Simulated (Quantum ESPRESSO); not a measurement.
# 1T-CdCl2, 1 layer: a series in biaxial strain, part 2 of 6

Aim: how the results for 1T-CdCl2, 1 layer change with biaxial strain.

Quantum ESPRESSO 7.5; plane-wave DFT, PBE, GBRV ultrasoft pseudopotentials.

So far. Step 2 (Relaxing cell and ions of the reference):  The last row is no step: it is a fresh SCF in the final cell with a new plane-wave basis, +1 meV from the row before.

## 3. Relaxing the ions, -4 %

Input file m0.relax.in:

```
&control
  prefix = 'm0.relax'
  outdir = './out'
  pseudo_dir = './pseudo'
  nstep = 40
  forc_conv_thr = 0.0003
  calculation = 'relax'
  tstress = .true.
/
&system
  ibrav = 0
  nat = 3
  ntyp = 2
  ecutwfc = 50
  ecutrho = 250
  occupations = 'smearing'
  smearing = 'fd'
  degauss = 0.002
/
&electrons
  conv_thr = 1e-09
  mixing_beta = 0.4
  electron_maxstep = 120
  mixing_mode = 'plain'
/
&ions
/
ATOMIC_SPECIES
  Cl  35.4500  cl_pbe_v1.4.uspp.F.UPF
  Cd  112.4140  cd_pbe_v1.uspp.F.UPF
CELL_PARAMETERS angstrom
  3.73920436800000 0.00000000000000 0.00000000000000
  -1.86960218400000 3.23824597248000 0.00000000000000
  0.00000000000000 0.00000000000000 16.78885438200000
ATOMIC_POSITIONS crystal
  Cl  0.666666666700 0.333333333300 0.413830310600
  Cd  0.000000000000 0.000000000000 0.500000000000
  Cl  0.333333333300 0.666666666700 0.586169689400
K_POINTS automatic
  12 12 1 0 0 0
```

The run is started by

```console
$ OMP_NUM_THREADS=1 mpirun -n 4 pw.x -nk 4 -in m0.relax.in > m0.relax.out
```

Output:

```text
[banner, memory and clock lines left out]
Program PWSCF v.7.5 starts
[citation notice left out]

[...]
Message from routine setup:
[...]
bravais-lattice index     =            0
     lattice parameter (alat)  =       7.0661  a.u.
     unit-cell volume          =    1371.8502 (a.u.)^3
     number of atoms/cell      =            3
     number of atomic types    =            2
     number of electrons       =        26.00
     number of Kohn-Sham states=           17
     kinetic-energy cutoff     =      50.0000  Ry
     charge density cutoff     =     250.0000  Ry
     scf convergence threshold =      1.0E-09
     mixing beta               =       0.4000
     number of iterations used =            8  plain     mixing
     energy convergence thresh.=      1.0E-04
     force convergence thresh. =      3.0E-04
     Exchange-correlation= SLA  PW   PBE  PBE
                           (   1   4   3   4   0   0   0)
     nstep                     =           40

[...]
PseudoPot. # 1 for Cl read from file:
     ./pseudo/cl_pbe_v1.4.uspp.F.UPF
     Pseudo is Ultrasoft + core correction, Zval =  7.0
     Generated by new atomic code, or converted to UPF format
     Using radial grid of  909 points,  6 beta functions with:
                l(1) =   0
                l(2) =   0
                l(3) =   1
                l(4) =   1
                l(5) =   2
                l(6) =   2
     Q(r) pseudized with  8 coefficients,  rinner =    1.300   1.300   1.300
                                                       1.300   1.300

     PseudoPot. # 2 for Cd read from file:
     ./pseudo/cd_pbe_v1.uspp.F.UPF
     Pseudo is Ultrasoft + core correction, Zval = 12.0
     Generated by new atomic code, or converted to UPF format
     Using radial grid of  889 points,  6 beta functions with:
                l(1) =   0
                l(2) =   0
                l(3) =   1
                l(4) =   1
                l(5) =   2
                l(6) =   2
     Q(r) pseudized with  6 coefficients,  rinner =    1.000   1.000   1.000
                                                       1.000   1.000

     atomic species   valence    mass     pseudopotential
     Cl                7.00    35.45000     Cl( 1.00)
     Cd               12.00   112.41400     Cd( 1.00)

     12 Sym. Ops., with inversion, found

[...]
number of k points=    19  Fermi-Dirac smearing, width (Ry)=  0.0020
[...]
Dense  grid:    91509 G-vectors     FFT dimensions: (  36,  36, 160)

     Smooth grid:    65459 G-vectors     FFT dimensions: (  32,  32, 144)

     Initial potential from superposition of free atoms

     starting charge      25.4999, renormalised to      26.0000

     negative rho (up, down):  5.114E-02 0.000E+00
     Starting wfcs are   17 randomized atomic wfcs

     per-process dynamical memory:    67.7 Mb

     Self-consistent Calculation

     iteration #  1     ecut=    50.00 Ry     beta= 0.40
     Davidson diagonalization with overlap
     ethr =  1.00E-02,  avg # of iterations =  5.5

     Threshold (ethr) on eigenvalues was too large:
     Diagonalizing with lowered threshold

     Davidson diagonalization with overlap
     ethr =  1.56E-04,  avg # of iterations =  7.5

     negative rho (up, down):  5.059E-02 0.000E+00

     total energy              =    -181.53406976 Ry
     estimated scf accuracy    <       0.04059110 Ry

     iteration #  2     ecut=    50.00 Ry     beta= 0.40
[...]
negative rho (up, down):  5.018E-02 0.000E+00

[...]
total energy              =    -181.54016248 Ry
     estimated scf accuracy    <       0.00578560 Ry

     iteration #  3     ecut=    50.00 Ry     beta= 0.40
[...]
negative rho (up, down):  4.982E-02 0.000E+00

[...]
total energy              =    -181.54055531 Ry
     estimated scf accuracy    <       0.00143232 Ry

     iteration #  4     ecut=    50.00 Ry     beta= 0.40
[...]
negative rho (up, down):  4.969E-02 0.000E+00

[...]
total energy              =    -181.54066529 Ry
     estimated scf accuracy    <       0.00012419 Ry

     iteration #  5     ecut=    50.00 Ry     beta= 0.40
[...]
negative rho (up, down):  4.970E-02 0.000E+00

[...]
total energy              =    -181.54070647 Ry
     estimated scf accuracy    <       0.00000619 Ry

     iteration #  6     ecut=    50.00 Ry     beta= 0.40
[...]
negative rho (up, down):  4.969E-02 0.000E+00

[...]
total energy              =    -181.54071009 Ry
     estimated scf accuracy    <       0.00000050 Ry

     iteration #  7     ecut=    50.00 Ry     beta= 0.40
[...]
negative rho (up, down):  4.969E-02 0.000E+00

[...]
total energy              =    -181.54071032 Ry
     estimated scf accuracy    <       0.00000006 Ry

     iteration #  8     ecut=    50.00 Ry     beta= 0.40
[...]
negative rho (up, down):  4.968E-02 0.000E+00

[...]
total energy              =    -181.54071035 Ry
     estimated scf accuracy    <       0.00000001 Ry

     iteration #  9     ecut=    50.00 Ry     beta= 0.40
[...]
negative rho (up, down):  4.968E-02 0.000E+00

[...]
total energy              =    -181.54071035 Ry
     estimated scf accuracy    <          1.2E-09 Ry

     iteration # 10     ecut=    50.00 Ry     beta= 0.40
[...]
negative rho (up, down):  4.968E-02 0.000E+00

[...]
End of self-consistent calculation

          k = 0.0000 0.0000 0.0000 (  8105 PWs)   bands (ev):

   -17.7155 -17.1150 -10.3903 -10.3903 -10.1980  -9.8992  -9.8992  -6.7186
    -4.7523  -4.5070  -4.5070  -3.8339  -3.8339   0.3403   2.4454   3.5211
     3.7380

          k = 0.0000 0.0962 0.0000 (  8125 PWs)   bands (ev):

   -17.6813 -17.1108 -10.3734 -10.3715 -10.1755  -9.9081  -9.9018  -6.7406
    -4.7290  -4.6743  -4.5590  -4.0154  -3.8521   0.5485   2.7075   3.5941
     3.8280

[...]
the Fermi energy is    -2.7235 ev

!    total energy              =    -181.54071035 Ry
     estimated scf accuracy    <          2.9E-10 Ry
     smearing contrib. (-TS)   =       0.00000000 Ry
     internal energy E=F+TS    =    -181.54071035 Ry

     The total energy is F=E-TS. E is the sum of the following terms:
     one-electron contribution =    -628.18687908 Ry
     hartree contribution      =     324.13397231 Ry
     xc contribution           =     -58.38413625 Ry
     ewald contribution        =     180.89633266 Ry

     convergence has been achieved in  10 iterations

     negative rho (up, down):  4.968E-02 0.000E+00

     Forces acting on atoms (cartesian axes, Ry/au):

     atom    1 type  1   force =    -0.00000000   -0.00000000   -0.02084144
     atom    2 type  2   force =     0.00000000    0.00000000    0.00000000
     atom    3 type  1   force =     0.00000000    0.00000000    0.02084144

     Total force =     0.029474     Total SCF correction =     0.000058

     Computing stress (Cartesian axis) and pressure

     negative rho (up, down):  4.968E-02 0.000E+00
          total   stress  (Ry/bohr**3)                   (kbar)     P=       16.63
   0.00013159   0.00000000   0.00000000           19.36        0.00        0.00
   0.00000000   0.00013159   0.00000000            0.00       19.36        0.00
   0.00000000  -0.00000000   0.00007598            0.00       -0.00       11.18

     BFGS Geometry Optimization
     Energy error            =      8.7E-04 Ry
     Gradient error          =      2.1E-02 Ry/Bohr

     number of scf cycles    =   1
     number of bfgs steps    =   0

     energy             new  =    -181.5407103545 Ry

     new trust radius        =       0.0208414422 bohr
     new conv_thr            =       0.0000000010 Ry

ATOMIC_POSITIONS (crystal)
Cl               0.6666666667        0.3333333333        0.4131733976
Cd               0.0000000000        0.0000000000        0.5000000000
Cl               0.3333333333        0.6666666667        0.5868266024

[...]
NEW-OLD atomic charge density approx. for the potential

     negative rho (up, down):  4.991E-02 0.000E+00

     per-process dynamical memory:    72.7 Mb

[...]
!    total energy              =    -181.54151683 Ry
[...]
Total force =     0.025269     Total SCF correction =     0.000008
[...]
number of bfgs steps    =   1
[...]
energy             new  =    -181.5415168329 Ry
[...]
WARNING: bfgs curvature condition failed, Theta= 0.933
     new trust radius        =       0.0229255865 bohr
[...]
!    total energy              =    -181.54226228 Ry
[...]
Total force =     0.020730     Total SCF correction =     0.000016
[...]
number of bfgs steps    =   2
[...]
energy             new  =    -181.5422622764 Ry
[...]
new trust radius        =       0.0343883797 bohr
[...]
!    total energy              =    -181.54310798 Ry
[...]
Total force =     0.014075     Total SCF correction =     0.000017
[...]
number of bfgs steps    =   3
[...]
energy             new  =    -181.5431079832 Ry
[...]
new trust radius        =       0.0515825695 bohr
[...]
!    total energy              =    -181.54378014 Ry
[...]
Total force =     0.004408     Total SCF correction =     0.000014
[...]
number of bfgs steps    =   4
[...]
energy             new  =    -181.5437801440 Ry
[...]
new trust radius        =       0.0235178055 bohr
[...]
Self-consistent Calculation

     iteration #  1     ecut=    50.00 Ry     beta= 0.40
     Davidson diagonalization with overlap
     ethr =  1.00E-06,  avg # of iterations =  6.8

     Threshold (ethr) on eigenvalues was too large:
     Diagonalizing with lowered threshold

     Davidson diagonalization with overlap
     ethr =  9.87E-08,  avg # of iterations =  1.8

     negative rho (up, down):  4.965E-02 0.000E+00

     total energy              =    -181.54384943 Ry
     estimated scf accuracy    <       0.00002559 Ry

[...]
iteration #  7     ecut=    50.00 Ry     beta= 0.40
[...]
negative rho (up, down):  4.956E-02 0.000E+00

[...]
End of self-consistent calculation

          k = 0.0000 0.0000 0.0000 (  8105 PWs)   bands (ev):

   -17.5682 -17.0916 -10.3658 -10.3658 -10.2284  -9.9669  -9.9669  -6.8197
    -4.8443  -4.4177  -4.4177  -3.8657  -3.8657   0.0608   2.4497   3.5310
     3.7939

          k = 0.0000 0.0962 0.0000 (  8125 PWs)   bands (ev):

   -17.5363 -17.0842 -10.3535 -10.3500 -10.2074  -9.9744  -9.9695  -6.8285
    -4.8109  -4.5967  -4.4648  -4.0450  -3.8857   0.2538   2.7100   3.6045
     3.8825

[...]
the Fermi energy is    -2.6760 ev

!    total energy              =    -181.54385532 Ry
     estimated scf accuracy    <          4.1E-11 Ry
     smearing contrib. (-TS)   =       0.00000000 Ry
     internal energy E=F+TS    =    -181.54385532 Ry

     The total energy is F=E-TS. E is the sum of the following terms:
     one-electron contribution =    -612.44306449 Ry
     hartree contribution      =     316.23063932 Ry
     xc contribution           =     -58.32656540 Ry
     ewald contribution        =     172.99513525 Ry

     convergence has been achieved in   7 iterations

     negative rho (up, down):  4.956E-02 0.000E+00

     Forces acting on atoms (cartesian axes, Ry/au):

     atom    1 type  1   force =     0.00000000    0.00000000   -0.00008701
     atom    2 type  2   force =    -0.00000000    0.00000000    0.00000000
     atom    3 type  1   force =     0.00000000    0.00000000    0.00008701

     Total force =     0.000123     Total SCF correction =     0.000018
     SCF correction compared to forces is large: reduce conv_thr to get better values

     Computing stress (Cartesian axis) and pressure

     negative rho (up, down):  4.956E-02 0.000E+00
          total   stress  (Ry/bohr**3)                   (kbar)     P=        6.78
   0.00007237  -0.00000000   0.00000000           10.65       -0.00        0.00
   0.00000000   0.00007237  -0.00000000            0.00       10.65       -0.00
   0.00000000  -0.00000000  -0.00000655            0.00       -0.00       -0.96

     Energy error            =      7.5E-05 Ry
     Gradient error          =      8.7E-05 Ry/Bohr

     bfgs converged in   6 scf cycles and   5 bfgs steps
     (criteria: energy <  1.0E-04 Ry, force <  3.0E-04 Ry/Bohr)

     End of BFGS Geometry Optimization

     Final energy             =    -181.5438553185 Ry

     File ./out/m0.relax.bfgs deleted, as requested
Begin final coordinates

ATOMIC_POSITIONS (crystal)
Cl               0.6666666667        0.3333333333        0.4089997566
Cd              -0.0000000000       -0.0000000000        0.5000000000
Cl               0.3333333333        0.6666666667        0.5910002434
End final coordinates

[...]
```

Run time: 88 s. Hardware: 4 MPI ranks of Arm Neoverse V1, shared host; peak memory 0.64 GiB; 5.9 min of CPU time.

Relaxation path:

| step | energy less that of the first step (eV) | largest force (eV/Å) |
| --- | --- | --- |
| 1 | 0.0000 | 0.5359 |
| 2 | -0.0110 | 0.4594 |
| 3 | -0.0211 | 0.3769 |
| 4 | -0.0326 | 0.2559 |
| 5 | -0.0418 | 0.0801 |
| 6 | -0.0428 | 0.0022 |

The atoms that moved most (Å):

| atom | dx | dy | dz | length |
| --- | --- | --- | --- | --- |
| Cl1 | 0.000 | 0.000 | -0.081 | 0.081 |
| Cl3 | 0.000 | 0.000 | 0.081 | 0.081 |

The relaxed structure:

```xyz
3
Lattice="3.7392 0.0000 0.0000 -1.8696 3.2382 0.0000 0.0000 0.0000 16.7889" Properties=species:S:1:pos:R:3
Cl    1.8696    1.0794    6.8666
Cd    0.0000    0.0000    8.3944
Cl    0.0000    2.1588    9.9222
```

The relaxation lowers the energy by 14 meV an atom.

Numbers from this step:

| Quantity | Value |
| --- | --- |
| free energy | -2470.0300 eV |
| Fermi energy | -2.676 eV |

## 4. SCF with pw.x, -4 %

The self-consistent run of this member.

Input file m0.scf.in:

```
&control
  prefix = 'm0.scf'
  outdir = './out'
  pseudo_dir = './pseudo'
  calculation = 'scf'
  tprnfor = .true.
/
&system
  ibrav = 0
  nat = 3
  ntyp = 2
  ecutwfc = 40
  ecutrho = 200
  occupations = 'smearing'
  smearing = 'fd'
  degauss = 0.002
  nbnd = 17
/
&electrons
  conv_thr = 1e-09
  mixing_beta = 0.4
  electron_maxstep = 120
  mixing_mode = 'plain'
/
ATOMIC_SPECIES
  Cl  35.4500  cl_pbe_v1.4.uspp.F.UPF
  Cd  112.4140  cd_pbe_v1.uspp.F.UPF
CELL_PARAMETERS angstrom
  3.73920436800000 0.00000000000000 0.00000000000000
  -1.86960218400000 3.23824597248000 0.00000000000000
  0.00000000000000 0.00000000000000 16.78885438200000
ATOMIC_POSITIONS crystal
  Cl  0.666666666700 0.333333333300 0.408999756600
  Cd  0.000000000000 0.000000000000 0.500000000000
  Cl  0.333333333300 0.666666666700 0.591000243400
K_POINTS automatic
  12 12 1 0 0 0
```

The run is started by

```console
$ OMP_NUM_THREADS=1 mpirun -n 4 pw.x -nk 4 -in m0.scf.in > m0.scf.out
```

Output:

```text
[banner, memory and clock lines left out]
Program PWSCF v.7.5 starts
[citation notice left out]

[...]
Message from routine setup:
[...]
bravais-lattice index     =            0
     lattice parameter (alat)  =       7.0661  a.u.
     unit-cell volume          =    1371.8502 (a.u.)^3
     number of atoms/cell      =            3
     number of atomic types    =            2
     number of electrons       =        26.00
     number of Kohn-Sham states=           17
     kinetic-energy cutoff     =      40.0000  Ry
     charge density cutoff     =     200.0000  Ry
     scf convergence threshold =      1.0E-09
     mixing beta               =       0.4000
     number of iterations used =            8  plain     mixing
     Exchange-correlation= SLA  PW   PBE  PBE
                           (   1   4   3   4   0   0   0)

[...]
PseudoPot. # 1 for Cl read from file:
     ./pseudo/cl_pbe_v1.4.uspp.F.UPF
     Pseudo is Ultrasoft + core correction, Zval =  7.0
     Generated by new atomic code, or converted to UPF format
     Using radial grid of  909 points,  6 beta functions with:
                l(1) =   0
                l(2) =   0
                l(3) =   1
                l(4) =   1
                l(5) =   2
                l(6) =   2
     Q(r) pseudized with  8 coefficients,  rinner =    1.300   1.300   1.300
                                                       1.300   1.300

     PseudoPot. # 2 for Cd read from file:
     ./pseudo/cd_pbe_v1.uspp.F.UPF
     Pseudo is Ultrasoft + core correction, Zval = 12.0
     Generated by new atomic code, or converted to UPF format
     Using radial grid of  889 points,  6 beta functions with:
                l(1) =   0
                l(2) =   0
                l(3) =   1
                l(4) =   1
                l(5) =   2
                l(6) =   2
     Q(r) pseudized with  6 coefficients,  rinner =    1.000   1.000   1.000
                                                       1.000   1.000

     atomic species   valence    mass     pseudopotential
     Cl                7.00    35.45000     Cl( 1.00)
     Cd               12.00   112.41400     Cd( 1.00)

     12 Sym. Ops., with inversion, found

[...]
number of k points=    19  Fermi-Dirac smearing, width (Ry)=  0.0020
[...]
Dense  grid:    65459 G-vectors     FFT dimensions: (  32,  32, 144)

     Smooth grid:    46969 G-vectors     FFT dimensions: (  30,  30, 128)

     Check: negative core charge=   -0.000001

     Initial potential from superposition of free atoms

     starting charge      25.4999, renormalised to      26.0000

     negative rho (up, down):  5.422E-02 0.000E+00
     Starting wfcs are   17 randomized atomic wfcs

     per-process dynamical memory:    50.7 Mb

     Self-consistent Calculation

     iteration #  1     ecut=    40.00 Ry     beta= 0.40
     Davidson diagonalization with overlap
     ethr =  1.00E-02,  avg # of iterations =  5.3

     Threshold (ethr) on eigenvalues was too large:
     Diagonalizing with lowered threshold

     Davidson diagonalization with overlap
     ethr =  1.60E-04,  avg # of iterations =  6.5

     negative rho (up, down):  5.360E-02 0.000E+00

     total energy              =    -181.53588075 Ry
     estimated scf accuracy    <       0.04138460 Ry

     iteration #  2     ecut=    40.00 Ry     beta= 0.40
[...]
negative rho (up, down):  5.315E-02 0.000E+00

[...]
total energy              =    -181.54223692 Ry
     estimated scf accuracy    <       0.00643779 Ry

     iteration #  3     ecut=    40.00 Ry     beta= 0.40
[...]
negative rho (up, down):  5.269E-02 0.000E+00

[...]
total energy              =    -181.54269279 Ry
     estimated scf accuracy    <       0.00161329 Ry

     iteration #  4     ecut=    40.00 Ry     beta= 0.40
[...]
negative rho (up, down):  5.252E-02 0.000E+00

[...]
total energy              =    -181.54281761 Ry
     estimated scf accuracy    <       0.00015208 Ry

     iteration #  5     ecut=    40.00 Ry     beta= 0.40
[...]
negative rho (up, down):  5.252E-02 0.000E+00

[...]
total energy              =    -181.54285538 Ry
     estimated scf accuracy    <       0.00000690 Ry

     iteration #  6     ecut=    40.00 Ry     beta= 0.40
[...]
negative rho (up, down):  5.252E-02 0.000E+00

[...]
total energy              =    -181.54285913 Ry
     estimated scf accuracy    <       0.00000058 Ry

     iteration #  7     ecut=    40.00 Ry     beta= 0.40
[...]
negative rho (up, down):  5.252E-02 0.000E+00

[...]
total energy              =    -181.54285937 Ry
     estimated scf accuracy    <       0.00000007 Ry

     iteration #  8     ecut=    40.00 Ry     beta= 0.40
[...]
negative rho (up, down):  5.252E-02 0.000E+00

[...]
total energy              =    -181.54285940 Ry
     estimated scf accuracy    <          8.9E-09 Ry

     iteration #  9     ecut=    40.00 Ry     beta= 0.40
[...]
negative rho (up, down):  5.252E-02 0.000E+00

[...]
End of self-consistent calculation

          k = 0.0000 0.0000 0.0000 (  5841 PWs)   bands (ev):

   -17.5678 -17.0913 -10.3655 -10.3655 -10.2282  -9.9660  -9.9660  -6.8196
    -4.8442  -4.4176  -4.4176  -3.8656  -3.8656   0.0608   2.4491   3.4747
     3.7688

          k = 0.0000 0.0962 0.0000 (  5821 PWs)   bands (ev):

   -17.5360 -17.0839 -10.3531 -10.3497 -10.2071  -9.9734  -9.9685  -6.8284
    -4.8108  -4.5966  -4.4647  -4.0449  -3.8855   0.2538   2.7092   3.5509
     3.8584

[...]
the Fermi energy is    -2.6759 ev

!    total energy              =    -181.54285942 Ry
     estimated scf accuracy    <          5.6E-10 Ry
     smearing contrib. (-TS)   =       0.00000000 Ry
     internal energy E=F+TS    =    -181.54285942 Ry

     The total energy is F=E-TS. E is the sum of the following terms:
     one-electron contribution =    -612.44125687 Ry
     hartree contribution      =     316.22980811 Ry
     xc contribution           =     -58.32654594 Ry
     ewald contribution        =     172.99513528 Ry

     convergence has been achieved in   9 iterations

     negative rho (up, down):  5.252E-02 0.000E+00

     Forces acting on atoms (cartesian axes, Ry/au):

     atom    1 type  1   force =     0.00000000   -0.00000000   -0.00008805
     atom    2 type  2   force =     0.00000000    0.00000000    0.00000000
     atom    3 type  1   force =     0.00000000    0.00000000    0.00008805

     Total force =     0.000125     Total SCF correction =     0.000031
     SCF correction compared to forces is large: reduce conv_thr to get better values

[...]
```

It took 13 s on 4 MPI ranks; peak memory 0.36 GiB; 54 s of CPU time.

Numbers from this step:

| Quantity | Value |
| --- | --- |
| free energy | -2470.0164 eV |
| valence top, on the run's zero | -3.866 eV |
| conduction bottom, on the run's zero | 0.06076 eV |
| gap by band count | 3.926 eV |

[end of part 2 of 6]

[Logs are printed without paths, hosts, clocks, repeated set-up lines and the standing remarks that a program may print on its own settings, such as how far it seeks lower states.]

[Hosts, paths, dates, database ids (printed as entryN), source tags and the programs' standing remarks are cut or masked in the printed files.]

[Maps of the electrostatic potential energy from the unnamed code leave out the sawtooth potential of an applied field or a dipole correction, so their vacuum need not be flat; planar profiles and work functions include it.]
